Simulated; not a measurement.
# From PBEsol to G0W0: Zn5CdTe6 (zincblende [001] superlattice)

Wanted: the gap of Zn5CdTe6 (zincblende [001] superlattice) with a many-body correction, and the time that it takes.

Main program and level: unnamed code; PBEsol, then G0W0 on it, plane waves, PAW.

### Step 1. The structure

The cell holds 12 atoms: 1 Cd, 6 Te and 5 Zn. Its edges and angles: a = 4.412 Å, b = 4.412 Å, c = 18.054 Å, α = 90.0°, β = 90.0°, γ = 90.0°. It derives from CdTe. Regions: CdTe, 2 atoms (1 Cd and 1 Te); ZnTe, 10 atoms (5 Zn and 5 Te). The structure's axis is c.

The start is a generated structure, not a measured one. Spin-orbit coupling is left out unless a step names it.

The logs state that the PAW files were generated under PBE.

### Step 2. Relaxation

The structure is relaxed first.

This step: DFT, PBEsol, plane waves, PAW; PAW set soft_1.

The input, input.yaml:

```yaml
crystal:
  lattice:
    - [4.4123463146, 0.0, 0.0]
    - [0.0, 4.4123463146, 0.0]
    - [0.0, 0.0, 18.0538942308]
  atoms:
    - { symbol: Cd, position: [0.0, 0.0, 0.0408819791] }
    - { symbol: Te, position: [0.5, 0.0, 0.1320621883] }
    - { symbol: Zn, position: [0.5, 0.5, 0.2232423975] }
    - { symbol: Te, position: [0.0, 0.5, 0.3050063556] }
    - { symbol: Zn, position: [0.0, 0.0, 0.3867703138] }
    - { symbol: Te, position: [0.5, 0.0, 0.4685342719] }
    - { symbol: Zn, position: [0.5, 0.5, 0.5502982301] }
    - { symbol: Te, position: [0.0, 0.5, 0.6320621883] }
    - { symbol: Zn, position: [0.0, 0.0, 0.7138261464] }
    - { symbol: Te, position: [0.5, 0.0, 0.7955901046] }
    - { symbol: Zn, position: [0.5, 0.5, 0.8773540628] }
    - { symbol: Te, position: [0.0, 0.5, 0.9591180209] }
kpoints:
  mp_grid: { grid: [6, 6, 2] }
hamiltonian:
  xc: pbesol
  pseudopotentials: { kind: paw, paw: { folder: soft_1 }, xc_functional: pbe }
scf:
  occupations: { method: fermi_dirac, width: 0.02 }
relax:
  f_tol: 0.015
  max_steps: 100
  cell: {}
```

Launch:

```bash
$ dft run input.yaml --threads 2 --pin off --max-ram 73728MiB --backend cuda --events-out ev --progress --plain --runs-dir out --devices 1 --max-vram 13GiB
```

Numbers of over 12 decimals in the logs are rounded to 6 here.

Log:

```text
GPUs: using 1 of 1 available (devices: 1).
Engine: dft, x86_64-unknown-linux-gnu
Pseudopotentials: kind: paw
Pseudopotential: Cd, paw, valence charge 20, recommended cutoff 420 eV (normal), soft_1/Cd.paw
Pseudopotential: Te, paw, valence charge 16, recommended cutoff 420 eV (normal), soft_1/Te.paw
Pseudopotential: Zn, paw, valence charge 12, recommended cutoff 420 eV (normal), soft_1/Zn.paw
Functional definition: PBEsol
  exchange = pbesol_x
  correlation = pbesol_c
device memory: the entry about to start is reckoned to put 4.1 GiB on a device that reports 72.2 GiB free (of which the cap on the GPU budget leaves the run 13.0 GiB)
GPU FFT provider: cuFFT
GPU libraries: cuBLAS 13.8.2, cuFFT 12.4.0, cuSOLVER 12.3.4
Crystal: 12 atoms, lattice volume = 351.488 Å³
Basis set: ecut = 420 eV, 6933 PW (Γ), exchange–correlation on 60×60×250 points (8 copies of the dense FFT grid, shifted against one another)
Bands: 106, of which v1, the nominal top of the filled ones, is band 88 counted from 1 (87 counted from 0)
Symmetry: 4 space group operations
Space group: Pmm2 (ITA 25), of the structure as read, at distance tolerance 7.1e-5 Å
k-points: 32 of 72
Non-local potential: Cd, projectors of the file, l = 0: 3, l = 1: 2, l = 2: 2, l = 3: 1
Non-local potential: Te, projectors of the file, l = 0: 2, l = 1: 2, l = 2: 2, l = 3: 1
Non-local potential: Zn, projectors of the file, l = 0: 2, l = 1: 2, l = 2: 3, l = 3: 1
PAW form: soft (Blöchl's): semilocal exchange-correlation on the pseudo side does not see the compensation charge
PAW frozen core: Cd, regenerated for the run's functional, and the local potential with it (the file was generated under x = pbe(κ = 0.804, μ = 0.219515), c = pbe(β = 0.066725))
PAW frozen core: Te, regenerated for the run's functional, and the local potential with it (the file was generated under x = pbe(κ = 0.804, μ = 0.219515), c = pbe(β = 0.066725))
PAW frozen core: Zn, regenerated for the run's functional, and the local potential with it (the file was generated under x = pbe(κ = 0.804, μ = 0.219515), c = pbe(β = 0.066725))
PAW one-centre angular grid: Cd, 590 points (default); XC on 64 Gauss nodes
PAW one-centre angular grid: Te, 590 points (default); XC on 64 Gauss nodes
PAW one-centre angular grid: Zn, 590 points (default); XC on 64 Gauss nodes
Initial density: superposition of atomic densities (chi_scale 0.1, normalization cell, long waves kept (reshape's long-wave potential 0.28 eV rms))
Initial wavefunctions: pseudopotential atomic-orbital guess
GPU buffer pool allocated for 112500 grid points (all kernels)
GPU transforms: local potential and band sums: pruned to the plane-wave sphere, on 30×30×125
Functional: x = pbesol(κ = 0.804, μ = 0.123457), c = pbesol(β = 0.046)
SCF iter   1: F=—  HF=-66003.062013 eV  |F-HF|=—  |Δ(HF+E_count)|=         —  Δρ=2.46e-2  dr2=1.95e0  ethr=3.10e-3  ⟨swp⟩=7.8  Hψ=15170  notcnv=0  defer=76
preconditioner: auto → Resta (q_TF=auto, 2.431 Å⁻¹)  ε∞=4.9  [insulator: Δε(μ)=0.864 eV  Ē_g=10.465 eV  σ=0.020 eV  W_gap=1.00  n_scr=84 (ndim 8)  ℏωp=20.6 eV  f_vac=0.069  D(μ)=0.00/eV (n_scr^D=0)  ε∞_Penn≈4.9]
SCF iter   2: F=—  HF=-66002.753324 eV  |F-HF|=—  |Δ(HF+E_count)|=   3.09e-1  Δρ=1.15e-2  dr2=3.65e-1  ethr=1.11e-3  ⟨swp⟩=2.1  Hψ=5605  notcnv=0  defer=382
SCF iter   3: F=—  HF=-66002.749632 eV  |F-HF|=—  |Δ(HF+E_count)|=   3.69e-3  Δρ=6.15e-3  dr2=8.12e-2  ethr=2.08e-4  ⟨swp⟩=2.0  Hψ=4920  notcnv=0  defer=382
SCF iter   4: F=—  HF=-66002.735372 eV  |F-HF|=—  |Δ(HF+E_count)|=   1.43e-2  Δρ=2.81e-3  dr2=2.08e-2  ethr=4.62e-5  ⟨swp⟩=2.3  Hψ=5075  notcnv=0  defer=380
SCF iter   5: F=—  HF=-66002.732088 eV  |F-HF|=—  |Δ(HF+E_count)|=   3.28e-3  Δρ=6.34e-4  dr2=1.89e-3  ethr=1.18e-5  ⟨swp⟩=2.0  Hψ=5004  notcnv=0  defer=381
SCF iter   6: F=—  HF=-66002.733934 eV  |F-HF|=—  |Δ(HF+E_count)|=   1.85e-3  Δρ=2.30e-4  dr2=2.98e-4  ethr=1.07e-6  ⟨swp⟩=2.0  Hψ=4739  notcnv=0  defer=381
SCF iter   7: F=—  HF=-66002.733514 eV  |F-HF|=—  |Δ(HF+E_count)|=   4.20e-4  Δρ=1.26e-4  dr2=5.71e-5  ethr=1.69e-7  ⟨swp⟩=2.0  Hψ=5795  notcnv=0  defer=381
SCF iter   8: F=—  HF=-66002.734968 eV  |F-HF|=—  |Δ(HF+E_count)|=   1.45e-3  Δρ=1.02e-4  dr2=1.85e-5  ethr=3.25e-8  ⟨swp⟩=2.0  Hψ=5795  notcnv=0  defer=381
SCF iter   9: F=—  HF=-66002.734961 eV  |F-HF|=—  |Δ(HF+E_count)|=   7.19e-6  Δρ=2.75e-5  dr2=1.28e-6  ethr=1.05e-8  ⟨swp⟩=2.0  Hψ=4395  notcnv=0  defer=381
SCF iter  10: F=—  HF=-66002.734963 eV  |F-HF|=—  |Δ(HF+E_count)|=   1.72e-6  Δρ=1.21e-5  dr2=3.39e-7  ethr=7.28e-10  ⟨swp⟩=2.0  Hψ=5813  notcnv=0  defer=381
SCF iter  11: F=-66002.734963 eV  HF=-66002.734963 eV  |F-HF|=1.52e-8  |Δ(HF+E_count)|=   1.99e-7  Δρ=1.92e-6  dr2=1.88e-8  ethr=5.68e-11  ⟨swp⟩=5.0  Hψ=11943  notcnv=0
SCF 1 converged in 11 iterations: F = -66002.734963 eV  dr2 = 1.88e-8
  greatest PAW one-centre occupation: 1.000 electrons in one spin orbital (limit 2), on the Cd atom at site 0 (counted from 0), in its partial waves of l = 0
relax step   1: F+E_penalty+E_count = -66002.73496324 eV  Δ(F+E_penalty+E_count) = +0.000e0 eV  max|allowed force component| = 1.134e0 eV/Å  Δτ_max = 0.0000 Å  P = -0.395 GPa  Ω = 351.488 Å³  (11 SCF iters, dr2 threshold 1.00e-7 eV, accepted)
[...]
relax step   2: F+E_penalty+E_count = -66002.93938318 eV  Δ(F+E_penalty+E_count) = -2.044e-1 eV  max|allowed force component| = 4.024e-1 eV/Å  Δτ_max = 0.1948 Å  P = -0.241 GPa  Ω = 348.446 Å³  energy of the carried Pulay correction = +8.986e-4 eV  (8 SCF iters, dr2 threshold 1.20e-6 eV, accepted)
[...]
relax step   3: F+E_penalty+E_count = -66002.97899026 eV  Δ(F+E_penalty+E_count) = -3.961e-2 eV  max|allowed force component| = 1.212e-1 eV/Å  Δτ_max = 0.0449 Å  P = -0.093 GPa  Ω = 347.331 Å³  energy of the carried Pulay correction = +1.231e-3 eV  (6 SCF iters, dr2 threshold 1.20e-6 eV, accepted)
[...]
relax step   4: F+E_penalty+E_count = -66002.98302134 eV  Δ(F+E_penalty+E_count) = -4.031e-3 eV  max|allowed force component| = 2.637e-3 eV/Å  Δτ_max = 0.0173 Å  P = -0.006 GPa  Ω = 346.708 Å³  energy of the carried Pulay correction = +1.418e-3 eV  (5 SCF iters, dr2 threshold 9.18e-7 eV, accepted)
[...]
relax step   5: F+E_penalty+E_count = -66002.98155014 eV  Δ(F+E_penalty+E_count) = +1.471e-3 eV  max|allowed force component| = 2.702e-3 eV/Å  Δτ_max = 0.0000 Å  P = -0.008 GPa  Ω = 346.708 Å³  stress off target by 1.96e-2 GPa  SCF on the basis re-selected at this cell (its energy is not comparable with the rows above)  (8 SCF iters)
basis re-selected at this cell: Δ(F+E_penalty+E_count) = +1.471e-3 eV, ΔP = -0.002 GPa vs the last step (what re-selecting the basis moved, of the pressure what is left beyond the Pulay correction that the steps carried, after the strain that the cell walked since its last selection, with what the two solves' SCF thresholds leave and, on support functions, any second-order correction that the steps lacked; it is no m [...]
SCF converged after 8 iterations
Free energy (F): -66002.981550 eV
Harris-Foulkes:  -66002.981550 eV  (|F-HF|=4.37e-11)
Internal energy: -66002.981550 eV  (E = F + TS)
E sigma→0 (E₀):  -66002.981550 eV
Fermi energy:    7.701644 eV
--- Per-component energies (eV) ---
  E_band       = -2140.176288
  E_kinetic    = 2215.066793
  E_local      = -25359.528207  (includes V_loc(G=0)·N_el)
  E_nonlocal   = 4642.297908
  E_hartree    = 11237.256239
  E_xc         = -1269.730930
  E_vxc        = -1059.633226  (∫ρ·V_xc dr)
  E_paw        = -40902.573847  (= ΣΔE_a)
  E_vpaw       = -5052.891851  (= ΣTr[D̂ρ^β])
  E_aug_tail   = -0.000394  (compensation charges beyond the density's cutoff)
  E_ewald      = -16572.346719
  E_core_change = 6.577607  (= ΣΔE_core)
  E_smearing   = -0.000000  (= −TS)
  E_closure    = -0.000000  (closes the sum)
  Σ components = -66002.981550   (vs F -66002.981550, Δ=0.00e0)
--- Forces (eV/Å), atoms counted from 1 ---
  atom   1  Cd     0.00000000     0.00000000     0.00262756
  atom   2  Te     0.00000000     0.00000000     0.00222469
  atom   3  Zn    -0.00000000    -0.00000000    -0.00064195
  atom   4  Te     0.00000000     0.00000000     0.00270234
  atom   5  Zn    -0.00000000    -0.00000000    -0.00187960
  atom   6  Te    -0.00000000    -0.00000000    -0.00042930
  atom   7  Zn    -0.00000000    -0.00000000    -0.00092708
  atom   8  Te    -0.00000000    -0.00000000    -0.00091514
  atom   9  Zn     0.00000000     0.00000000     0.00049689
  atom  10  Te    -0.00000000    -0.00000000    -0.00194218
  atom  11  Zn     0.00000000     0.00000000     0.00008661
  atom  12  Te    -0.00000000    -0.00000000    -0.00140297
  max |Σ_I F_I| component: 1.41e-7 eV/Å
--- Stress (GPa, compression-positive) ---
       -0.006447       0.000000      -0.000000
        0.000000      -0.019602      -0.000000
       -0.000000      -0.000000       0.003068
  P = ⅓ Tr σ = -0.0077 GPa (-0.077 kbar)
--- Band table (eV; the first three rows and the last of 32) ---
  k-point 0: bands = [... 84 lower, 6.4927, 7.1074, 7.1583, 7.1598, 8.2291, 9.2456, 9.3066, 9.4889, ... 14 higher]
  k-point 1: bands = [... 84 lower, 6.8737, 6.8747, 6.9851, 6.9873, 8.9870, 9.0352, 9.2258, 9.2981, ... 14 higher]
  k-point 2: bands = [... 84 lower, 6.5188, 6.5407, 6.7092, 7.0741, 9.2458, 9.5003, 9.5989, 9.6439, ... 14 higher]
  k-point 31: bands = [... 84 lower, 4.8177, 4.8434, 4.8844, 4.8858, 9.6410, 9.7864, 9.7971, 9.7983, ... 14 higher]
--- Relaxed structure (4 steps of the walk, 4 accepted, 1 SCFs on fresh bases) ---
  F+E_penalty+E_count = -66002.98155014 eV   max|allowed force component| = 2.702e-3 eV/Å   (the final SCF, on the basis selected at the relaxed cell)
  cell:  # Å, volume = 346.7083 Å³
    - [4.334189, 0, 3.2018723337795564e-18]
    - [0, 4.335154, 0]
    - [1.3101026150940571e-17, 0, 18.452358]
  atoms:
    - { symbol: Cd, position: [5.3078304913643406e-18, 0.0, 0.048672] }
    - { symbol: Te, position: [0.500000, 0, 0.143314] }
    - { symbol: Zn, position: [0.500000, 0.500000, 0.223957] }
    - { symbol: Te, position: [1.458488875730329e-19, 0.500000, 0.305220] }
    - { symbol: Zn, position: [-2.419016114572048e-19, 0.0, 0.386415] }
    - { symbol: Te, position: [0.500000, 0, 0.467606] }
    - { symbol: Zn, position: [0.500000, 0.500000, 0.548761] }
    - { symbol: Te, position: [-1.4544572578425997e-18, 0.500000, 0.629928] }
    - { symbol: Zn, position: [-1.876835725424111e-18, 0, 0.711072] }
    - { symbol: Te, position: [0.500000, 0.0, 0.792250] }
    - { symbol: Zn, position: [0.500000, 0.500000, 0.873460] }
    - { symbol: Te, position: [-3.424745090794615e-18, 0.500000, 0.954092] }
```

The job ended after 35 s (1 × NVIDIA H100 80GB HBM3 (shared by 6 runs) with 2 threads of AMD EPYC 7R13 (Zen 3), shared host; peak memory 1.1 GiB).

Step by step:

| step | energy less that of the first step (eV) | largest force component (eV/Å) | pressure (GPa) | volume (Å³) |
| --- | --- | --- | --- | --- |
| 1 | 0.0000 | 1.1338 | -0.40 | 351.49 |
| 2 | -0.2044 | 0.4024 | -0.24 | 348.45 |
| 3 | -0.2440 | 0.1212 | -0.09 | 347.33 |
| 4 | -0.2481 | 0.0026 | -0.01 | 346.71 |
| 5* | -0.2466 | 0.0027 | -0.01 | 346.71 |

Relaxation steps marked * repeat the geometry before them on a plane-wave basis chosen anew for their cell, so energy and pressure can jump there.

Forces are held to the 4 operations that the run works with; a distortion that breaks them can't arise in this run.

| cell as run | before | after | change |
| --- | --- | --- | --- |
| a (Å) | 4.412 | 4.334 | -1.8 % |
| b (Å) | 4.412 | 4.335 | -1.7 % |
| c (Å) | 18.054 | 18.452 | +2.2 % |
| volume (Å³/atom) | 29.29 | 28.89 | -1.4 % |

The atoms that moved most (Å, as changes of fractional coordinates times the final cell):

| atom | dx | dy | dz | length |
| --- | --- | --- | --- | --- |
| Te2 | 0.000 | 0.000 | 0.208 | 0.208 |
| Cd1 | 0.000 | 0.000 | 0.144 | 0.144 |
| Te12 | 0.000 | 0.000 | -0.093 | 0.093 |
| Zn11 | 0.000 | 0.000 | -0.072 | 0.072 |
| Te10 | 0.000 | 0.000 | -0.062 | 0.062 |
| Zn9 | 0.000 | 0.000 | -0.051 | 0.051 |
| Te8 | 0.000 | 0.000 | -0.039 | 0.039 |
| Zn7 | 0.000 | 0.000 | -0.028 | 0.028 |

Final coordinates:

```cif
data_structure
_symmetry_space_group_name_H-M 'P 1'
_symmetry_Int_Tables_number 1
_cell_length_a 4.3342
_cell_length_b 4.3352
_cell_length_c 18.4524
_cell_angle_alpha 90.000
_cell_angle_beta 90.000
_cell_angle_gamma 90.000
_cell_volume 346.71
loop_
_atom_site_label
_atom_site_type_symbol
_atom_site_fract_x
_atom_site_fract_y
_atom_site_fract_z
_atom_site_occupancy
Cd1 Cd 0.00000 0.00000 0.04867 1
Te2 Te 0.50000 0.00000 0.14331 1
Zn3 Zn 0.50000 0.50000 0.22396 1
Te4 Te 0.00000 0.50000 0.30522 1
Zn5 Zn 0.00000 0.00000 0.38642 1
Te6 Te 0.50000 0.00000 0.46761 1
Zn7 Zn 0.50000 0.50000 0.54876 1
Te8 Te 0.00000 0.50000 0.62993 1
Zn9 Zn 0.00000 0.00000 0.71107 1
Te10 Te 0.50000 0.00000 0.79225 1
Zn11 Zn 0.50000 0.50000 0.87346 1
Te12 Te 0.00000 0.50000 0.95409 1
```

The program's warnings for this run: band table not solved further.

(Continued in part 2 of 3.)

[Paths, hosts, dates, memory and timing lines, banners, echoed tables and standing remarks are left out of the program output.]

[Logs are printed without paths, hosts, clocks, repeated set-up lines and the standing remarks that a program may print on its own settings, such as how far it seeks lower states.]

[Runs of the session that timed out or met a known fault of the program may be left out.]

[Cells called generated may have been cut or substituted from an entry of the Crystallography Open Database or the Materials Project.]

[Hosts, paths, dates, database ids (printed as entryN), source tags and the programs' standing remarks are cut or masked in the printed files.]

[Where an RPA ε∞ is given, it is that of the G0W0 mesh and is not shown converged in it. Names of k-points follow the symmetry that the program found, which can be lower than the space group named. Band edges on a path are those of the sampled points; other points can move an edge, and change direct to indirect where valleys lie close.]

[Hybrid gaps are those of their k-mesh and are not shown converged in it.]
